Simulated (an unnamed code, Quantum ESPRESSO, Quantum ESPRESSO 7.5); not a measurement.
**3 layers of hexagonal BN between Cu(111) leads, 2.3 Å off each face: ballistic transmission**

How well does the junction conduct in the ballistic limit? It is: 3 layers of hexagonal BN between Cu(111) leads, 2.3 Å off each face.

Method: plane-wave DFT, LDA, GBRV ultrasoft pseudopotentials (cross-check by the unnamed code with PAW datasets), in Quantum ESPRESSO 7.5.

### Step 1. Starting point

The cell holds 19 atoms: 13 Cu, 3 B and 3 N. Cell: a = 2.574 Å, b = 2.574 Å, c = 36.479 Å, α = 90.0°, β = 90.0°, γ = 60.0°. It derives from BN. Regions: left lead, 6 atoms (6 Cu); channel, 7 atoms (3 B, 3 N and 1 Cu); right lead, 6 atoms (6 Cu). The structure is stacked along c, and the current runs across the ab planes.

This run has no spin polarisation although its electron count is odd. A spin-polarised state was not tried and may lie lower.

### Step 2. Self-consistent run

One periodic cell holds a stretch of lead, the junction and more lead; the atoms stay as built.

scf.in reads:

```
&control
  prefix = 'scf'
  outdir = './out'
  pseudo_dir = './pseudo'
  calculation = 'scf'
  tprnfor = .true.
/
&system
  ibrav = 0
  nat = 19
  ntyp = 3
  ecutwfc = 40
  ecutrho = 200
  occupations = 'smearing'
  smearing = 'mv'
  degauss = 0.01
/
&electrons
  conv_thr = 1e-07
  mixing_beta = 0.25
  electron_maxstep = 120
  mixing_mode = 'local-TF'
/
ATOMIC_SPECIES
  Cu  63.5460  cu_lda_v1.2.uspp.F.UPF
  B   10.8100  b_lda_v1.4.uspp.F.UPF
  N   14.0070  n_lda_v1.2.uspp.F.UPF
CELL_PARAMETERS angstrom
  2.57386868351903 0.00000000000000 0.00000000000000
  1.28693434175952 2.22903566593269 0.00000000000000
  0.00000000000000 0.00000000000000 36.47865975820285
ATOMIC_POSITIONS crystal
  Cu  0.000000000000 0.000000000000 0.000000000000
  Cu  0.333333333000 0.333333333000 0.057610531576
  Cu  0.666666667000 0.666666667000 0.115221063152
  Cu  0.000000000000 0.000000000000 0.172831594728
  Cu  0.333333333000 0.333333333000 0.230442126304
  Cu  0.666666667000 0.666666667000 0.288052657880
  B   0.666666667000 0.666666667000 0.351103219914
  N   0.000000000000 0.000000000000 0.351103219914
  B   0.000000000000 0.000000000000 0.442389468424
  N   0.666666667000 0.666666667000 0.442389468424
  B   0.666666667000 0.666666667000 0.533675716934
  N   0.000000000000 0.000000000000 0.533675716934
  Cu  0.666666667000 0.666666667000 0.596726278968
  Cu  0.000000000000 0.000000000000 0.654336810544
  Cu  0.333333333000 0.333333333000 0.711947342120
  Cu  0.666666667000 0.666666667000 0.769557873696
  Cu  0.000000000000 0.000000000000 0.827168405272
  Cu  0.333333333000 0.333333333000 0.884778936848
  Cu  0.666666667000 0.666666667000 0.942389468424
K_POINTS automatic
  11 11 1 0 0 0
```

Started as:

```sh
$ OMP_NUM_THREADS=1 mpirun -n 4 pw.x -nk 4 -in scf.in > scf.out
```

What it wrote:

```text
Program PWSCF v.7.5 starts
[citation notice left out]

     Parallel version (MPI & OpenMP), running on       4 processor cores
     Number of MPI processes:                 4
     Threads/MPI process:                     1

     MPI processes distributed on     1 nodes
[...]
Current dimensions of program PWSCF are:
     Max number of different atomic species (ntypx) = 10
     Max number of k-points (npk) =  40000
     Max angular momentum in pseudopotentials (lmaxx) =  4
     Message from routine setup:
     using ibrav=0 with symmetry is DISCOURAGED, use correct ibrav instead

     K-points division:     npool     =       4
     Subspace diagonalization in iterative solution of the eigenvalue problem:
     a serial algorithm will be used

     G-vector sticks info
     --------------------
     sticks:   dense  smooth     PW     G-vecs:    dense   smooth      PW
     Sum         313     253     85                66971    48145    9255

     Using Slab Decomposition

     bravais-lattice index     =            0
     lattice parameter (alat)  =       4.8639  a.u.
     unit-cell volume          =    1412.3388 (a.u.)^3
     number of atoms/cell      =           19
     number of atomic types    =            3
     number of electrons       =       271.00
     number of Kohn-Sham states=          163
     kinetic-energy cutoff     =      40.0000  Ry
     charge density cutoff     =     200.0000  Ry
     scf convergence threshold =      1.0E-07
     mixing beta               =       0.2500
     number of iterations used =            8  local-TF  mixing
     Exchange-correlation= SLA  PZ   NOGX NOGC
                           (   1   1   0   0   0   0   0)

     celldm(1)=   4.863907  celldm(2)=   0.000000  celldm(3)=   0.000000
     celldm(4)=   0.000000  celldm(5)=   0.000000  celldm(6)=   0.000000

     crystal axes: (cart. coord. in units of alat)
               a(1) = (   1.000000   0.000000   0.000000 )
               a(2) = (   0.500000   0.866025   0.000000 )
               a(3) = (   0.000000   0.000000  14.172697 )

     reciprocal axes: (cart. coord. in units 2 pi/alat)
               b(1) = (  1.000000 -0.577350  0.000000 )
               b(2) = (  0.000000  1.154701  0.000000 )
               b(3) = (  0.000000  0.000000  0.070558 )

     PseudoPot. # 1 for Cu read from file:
     ./pseudo/cu_lda_v1.2.uspp.F.UPF
     Pseudo is Ultrasoft + core correction, Zval = 19.0
     Generated by new atomic code, or converted to UPF format
     Using radial grid of  867 points,  6 beta functions with:
                l(1) =   0
                l(2) =   0
                l(3) =   1
                l(4) =   1
                l(5) =   2
                l(6) =   2
     Q(r) pseudized with  8 coefficients,  rinner =    1.150   1.150   1.150
                                                       1.150   1.150

     PseudoPot. # 2 for B  read from file:
     ./pseudo/b_lda_v1.4.uspp.F.UPF
     Pseudo is Ultrasoft + core correction, Zval =  3.0
     Generated by new atomic code, or converted to UPF format
     Using radial grid of  781 points,  4 beta functions with:
                l(1) =   0
                l(2) =   0
                l(3) =   1
                l(4) =   1
     Q(r) pseudized with  8 coefficients,  rinner =    1.100   1.100   1.100

     PseudoPot. # 3 for N  read from file:
     ./pseudo/n_lda_v1.2.uspp.F.UPF
     Pseudo is Ultrasoft + core correction, Zval =  5.0
     Generated by new atomic code, or converted to UPF format
     Using radial grid of  729 points,  4 beta functions with:
                l(1) =   0
                l(2) =   0
                l(3) =   1
                l(4) =   1
     Q(r) pseudized with  8 coefficients,  rinner =    0.900   0.900   0.900

     atomic species   valence    mass     pseudopotential
     Cu               19.00    63.54600     Cu( 1.00)
     B                 3.00    10.81000     B ( 1.00)
     N                 5.00    14.00700     N ( 1.00)

      6 Sym. Ops. (no inversion) found

   Cartesian axes

     site n.     atom                  positions (alat units)
         1        Cu     tau(   1) = (   0.0000000   0.0000000   0.0000000  )
         2        Cu     tau(   2) = (   0.5000000   0.2886751   0.8164966  )
         3        Cu     tau(   3) = (   1.0000000   0.5773503   1.6329932  )
         4        Cu     tau(   4) = (   0.0000000   0.0000000   2.4494897  )
         5        Cu     tau(   5) = (   0.5000000   0.2886751   3.2659863  )
         6        Cu     tau(   6) = (   1.0000000   0.5773503   4.0824829  )
         7        B      tau(   7) = (   1.0000000   0.5773503   4.9760794  )
         8        N      tau(   8) = (   0.0000000   0.0000000   4.9760794  )
         9        B      tau(   9) = (   0.0000000   0.0000000   6.2698517  )
        10        N      tau(  10) = (   1.0000000   0.5773503   6.2698517  )
        11        B      tau(  11) = (   1.0000000   0.5773503   7.5636240  )
        12        N      tau(  12) = (   0.0000000   0.0000000   7.5636240  )
        13        Cu     tau(  13) = (   1.0000000   0.5773503   8.4572205  )
        14        Cu     tau(  14) = (   0.0000000   0.0000000   9.2737170  )
        15        Cu     tau(  15) = (   0.5000000   0.2886751  10.0902136  )
        16        Cu     tau(  16) = (   1.0000000   0.5773503  10.9067102  )
        17        Cu     tau(  17) = (   0.0000000   0.0000000  11.7232068  )
        18        Cu     tau(  18) = (   0.5000000   0.2886751  12.5397034  )
        19        Cu     tau(  19) = (   1.0000000   0.5773503  13.3561999  )

     number of k points=    16  Marzari-Vanderbilt smearing, width (Ry)=  0.0100
                       cart. coord. in units 2pi/alat
        k(    1) = (   0.0000000   0.0000000   0.0000000), wk =   0.0165289
        k(    2) = (   0.0000000   0.1049728   0.0000000), wk =   0.0991736
        k(    3) = (   0.0000000   0.2099456   0.0000000), wk =   0.0991736
        k(    4) = (   0.0000000   0.3149183   0.0000000), wk =   0.0991736
        k(    5) = (   0.0000000   0.4198911   0.0000000), wk =   0.0991736
        k(    6) = (   0.0000000   0.5248639   0.0000000), wk =   0.0991736
        k(    7) = (   0.0909091   0.1574592   0.0000000), wk =   0.0991736
        k(    8) = (   0.0909091   0.2624319   0.0000000), wk =   0.1983471
        k(    9) = (   0.0909091   0.3674047   0.0000000), wk =   0.1983471
        k(   10) = (   0.0909091   0.4723775   0.0000000), wk =   0.1983471
[...]
k(   16) = (   0.2727273  -0.5773503   0.0000000), wk =   0.0991736

[...]
10.2314  10.2405  10.2837  10.2978  10.3733  10.4477  10.4528  10.5212
    10.5620  10.5824  10.5969  10.6037  10.6421  10.6507  10.6613  10.6848
    10.6924  10.7092  10.7612  10.7680  10.8024  10.8258  10.8401  10.8610
    10.8708  10.9001  10.9185  10.9302  10.9628  10.9784  11.0379  11.0466
    11.1196  11.1509  11.2027  11.2574  11.2821  11.3535  11.3792  11.4153
    11.4729  11.5430  11.5498  11.6449  11.7446  11.7638  11.8313  11.8849
    12.0253  12.3683  12.8313  13.4168  14.1897  15.0743  15.4117  17.3902
    18.0906  18.7485  19.2013  20.1178  20.3457  20.3930  20.6025  20.9336
    21.6551  21.7579  23.1179  23.3401  23.3979  23.4077  23.6369  24.5799
    25.3844  25.5764  25.9800

          k = 0.0000 0.3149 0.0000 (  6016 PWs)   bands (ev):

   -98.5032 -98.4923 -98.2494 -98.2183 -98.1947 -98.1845 -98.1825 -98.1819
   -98.1800 -98.1776 -98.1753 -98.1661 -98.1620 -56.4095 -56.3977 -56.3226
   -56.3115 -56.2888 -56.2778 -56.1011 -56.0878 -56.0694 -56.0663 -56.0624
   -56.0514 -56.0473 -56.0456 -56.0414 -56.0368 -56.0333 -56.0325 -56.0302
   -56.0284 -56.0247 -56.0193 -56.0177 -56.0104 -56.0089 -56.0033 -56.0032
   -55.9991 -55.9967 -55.9955 -55.9952 -55.9902 -55.9878 -55.9840 -55.9834
   -55.9762 -55.9756 -55.9732 -55.9720  -5.6260  -5.5618  -5.2260   4.5988
     4.6620   4.9912   5.7416   5.9412   6.4641   6.5864   6.8126   7.0322
     7.0530   7.1172   7.3577   7.4255   7.4516   7.8537   8.1777   8.5483
     8.8369   9.0426   9.1736   9.2792   9.3773   9.5225   9.5427   9.5835
     9.6471   9.7240   9.8138   9.9175   9.9926  10.0089  10.0488  10.0871
    10.1435  10.1743  10.2321  10.2441  10.3148  10.4013  10.4792  10.5461
    10.5932  10.6012  10.6197  10.6202  10.6384  10.6634  10.6738  10.7123
    10.7505  10.7874  10.8402  10.8620  10.9280  10.9848  11.0109  11.0505
    11.0991  11.1497  11.1890  11.2073  11.2084  11.2672  11.2729  11.3039
    11.3245  11.3324  11.3554  11.3642  11.4149  11.4692  11.5033  11.5194
    11.5603  11.5978  11.6655  11.7353  11.7608  11.8498  11.9062  12.0660
    12.4743  12.9939  13.6401  14.3927  15.2778  16.1892  16.7286  17.5090
    18.0008  18.4837  18.5786  19.6314  19.7135  20.0180  20.5826  21.0473
    21.9310  22.2495  22.6369  23.0282  23.2138  23.4640  23.7634  23.9763
    24.3713  24.4636  24.9347

          k = 0.0000 0.4199 0.0000 (  6042 PWs)   bands (ev):

   -98.5009 -98.4900 -98.2471 -98.2160 -98.1924 -98.1812 -98.1802 -98.1793
   -98.1774 -98.1760 -98.1739 -98.1642 -98.1600 -56.4068 -56.3951 -56.3427
   -56.3316 -56.2939 -56.2829 -56.1206 -56.0877 -56.0873 -56.0714 -56.0664
   -56.0627 -56.0601 -56.0573 -56.0543 -56.0513 -56.0480 -56.0429 -56.0409
   -56.0377 -56.0362 -56.0277 -56.0203 -56.0141 -56.0127 -56.0092 -56.0060
   -56.0047 -56.0019 -56.0007 -55.9992 -55.9951 -55.9925 -55.9884 -55.9877
   -55.9808 -55.9798 -55.9774 -55.9766  -4.7831  -4.7205  -4.4077   2.8588
     2.9230   3.2523   6.4792   6.5435   6.7838   6.9846   7.1474   7.7600
     7.8386   7.9446   8.0977   8.2670   8.4012   8.5508   8.6205   8.7475
     8.9095   9.0403   9.1460   9.2269   9.2878   9.3095   9.3598   9.4007
     9.4385   9.5129   9.6145   9.7514   9.8980  10.0608  10.1881  10.2536
    10.2859  10.3722  10.4090  10.4568  10.4996  10.5174  10.5285  10.5354
    10.5393  10.5846  10.5911  10.6798  10.7004  10.7505  10.7896  10.8923
    10.9135  11.0404  11.0509  11.1880  11.1912  11.3052  11.3466  11.3609
    11.4036  11.4810  11.4943  11.5594  11.6024  11.6217  11.6293  11.6408
    11.6544  11.6702  11.6930  11.7087  11.7209  11.7340  11.7590  11.7679
    11.7918  11.8056  11.8705  11.8748  11.9099  11.9321  12.0638  12.5671
    13.1689  13.8467  14.5696  15.2700  15.7576  16.1934  16.5899  16.9466
    17.6034  18.3566  18.8741  19.0055  19.0703  19.3248  19.5661  19.6799
    20.1044  20.5994  20.9710  21.3304  21.4364  21.7660  22.0341  22.3428
    22.7713  23.2200  23.5921

          k = 0.0000 0.5249 0.0000 (  6032 PWs)   bands (ev):

   -98.4996 -98.4887 -98.2458 -98.2146 -98.1911 -98.1791 -98.1788 -98.1776
   -98.1757 -98.1752 -98.1732 -98.1630 -98.1588 -56.4053 -56.3935 -56.3547
   -56.3436 -56.2969 -56.2859 -56.1324 -56.0989 -56.0908 -56.0745 -56.0744
   -56.0727 -56.0676 -56.0655 -56.0646 -56.0613 -56.0590 -56.0513 -56.0491
   -56.0418 -56.0408 -56.0190 -56.0172 -56.0153 -56.0126 -56.0096 -56.0080
   -56.0059 -56.0050 -56.0037 -56.0034 -55.9995 -55.9953 -55.9911 -55.9911
   -55.9835 -55.9828 -55.9802 -55.9793  -4.0942  -4.0323  -3.7479   1.6833
     1.7481   2.0882   6.1699   6.2343   6.4744   8.0320   8.1125   8.4176
     8.4808   8.5741   8.6651   8.6923   8.7196   8.7677   8.8266   8.8498
     8.9313   9.0218   9.0868   9.1428   9.1714   9.1970   9.2381   9.3084
     9.3733   9.4969   9.5402   9.7316   9.8883  10.0392  10.1593  10.2785
    10.3753  10.4181  10.4542  10.4572  10.4688  10.4757  10.5132  10.5343
    10.6307  10.6435  10.7095  10.7515  10.8895  10.9047  11.0146  11.0450
    11.1941  11.2124  11.3567  11.3753  11.4842  11.5214  11.5825  11.5992
    11.6739  11.6974  11.7414  11.7695  11.8063  11.8270  11.8382  11.8436
    11.8564  11.8686  11.8828  11.8943  11.9113  11.9171  11.9259  11.9554
    11.9873  12.2507  12.5560  12.8678  13.1299  13.3257  13.4828  13.6821
    13.9563  14.2944  14.5065  14.9580  15.1039  15.5136  15.5764  15.8090
    15.8610  17.2753  17.4490  17.7443  18.1676  18.5510  18.8463  19.0736
    19.4548  19.6420  20.2893  20.5773  20.8607  21.0736  21.4762  21.7789
    22.1908  22.5945  22.9137

[...]
the Fermi energy is    13.5191 ev

!    total energy              =   -5326.12999882 Ry
     estimated scf accuracy    <       0.00000004 Ry
     smearing contrib. (-TS)   =      -0.00055619 Ry
     internal energy E=F+TS    =   -5326.12944263 Ry

     The total energy is F=E-TS. E is the sum of the following terms:
     one-electron contribution =  -17640.11673714 Ry
     hartree contribution      =    8962.28528712 Ry
     xc contribution           =    -521.84288710 Ry
     ewald contribution        =    3873.54489448 Ry

     convergence has been achieved in  56 iterations

     Forces acting on atoms (cartesian axes, Ry/au):

     atom    1 type  1   force =     0.00000000    0.00000000   -0.00060814
     atom    2 type  1   force =     0.00000000    0.00000000    0.00039257
     atom    3 type  1   force =     0.00000000    0.00000000    0.00056281
     atom    4 type  1   force =     0.00000000    0.00000000    0.00057729
     atom    5 type  1   force =     0.00000000    0.00000000    0.00206185
     atom    6 type  1   force =     0.00000000    0.00000000   -0.04761439
     atom    7 type  2   force =     0.00000000    0.00000000   -0.01165450
     atom    8 type  3   force =     0.00000000    0.00000000    0.03793938
     atom    9 type  2   force =     0.00000000    0.00000000   -0.00037357
     atom   10 type  3   force =     0.00000000    0.00000000    0.00027142
     atom   11 type  2   force =     0.00000000    0.00000000    0.01116305
     atom   12 type  3   force =     0.00000000    0.00000000   -0.03899353
     atom   13 type  1   force =     0.00000000    0.00000000    0.04849335
     atom   14 type  1   force =     0.00000000    0.00000000   -0.00154545
     atom   15 type  1   force =     0.00000000    0.00000000   -0.00006980
     atom   16 type  1   force =     0.00000000    0.00000000   -0.00056693
     atom   17 type  1   force =     0.00000000    0.00000000   -0.00028071
     atom   18 type  1   force =     0.00000000    0.00000000    0.00031507
     atom   19 type  1   force =     0.00000000    0.00000000   -0.00006977

     Total force =     0.088587     Total SCF correction =     0.001429

[...]
=------------------------------------------------------------------------------=
   JOB DONE.
=------------------------------------------------------------------------------=
```

Elapsed: 9.6 min, on 4 MPI ranks of Arm Neoverse V2, shared host; peak memory 1.1 GiB; 38 min of CPU time.

Numbers from this step:

* free energy: -72465.6903 eV
* Fermi energy: 13.52 eV

The program's own clock; routines nest. Time by routine:

| routine | wall time (s) | calls |
| --- | --- | --- |
| PWSCF | 577 | 1 |
| electrons | 571.5 | 1 |
| c_bands | 519.3 | 56 |
| cegterg | 475.4 | 224 |
| h_psi | 188.5 | 991 |
| fftw | 93.06 | 214806 |
| vloc_psi | 90.29 | 991 |
| calbec | 68.58 | 1231 |
| add_vuspsi | 48.03 | 991 |
| s_psi | 47.98 | 991 |
| h_psi:calbec | 47.8 | 991 |
| sum_band | 43.94 | 56 |
| cdiaghg | 31.26 | 987 |
| mix_rho | 3.84 | 56 |

The run needed 56 iterations to bring the estimated error under 1e-07 Ry; the largest force on any atom, held or free, is 1.25 eV/Å.

[end of part 1 of 4]

[Logs are printed without paths, hosts, clocks, repeated set-up lines and the standing remarks that a program may print on its own settings, such as how far it seeks lower states.]

[Hosts, paths, dates, database ids (printed as entryN), source tags and the programs' standing remarks are cut or masked in the printed files.]

[Maps of the electrostatic potential energy from the unnamed code leave out the sawtooth potential of an applied field or a dipole correction, so their vacuum need not be flat; planar profiles and work functions include it.]
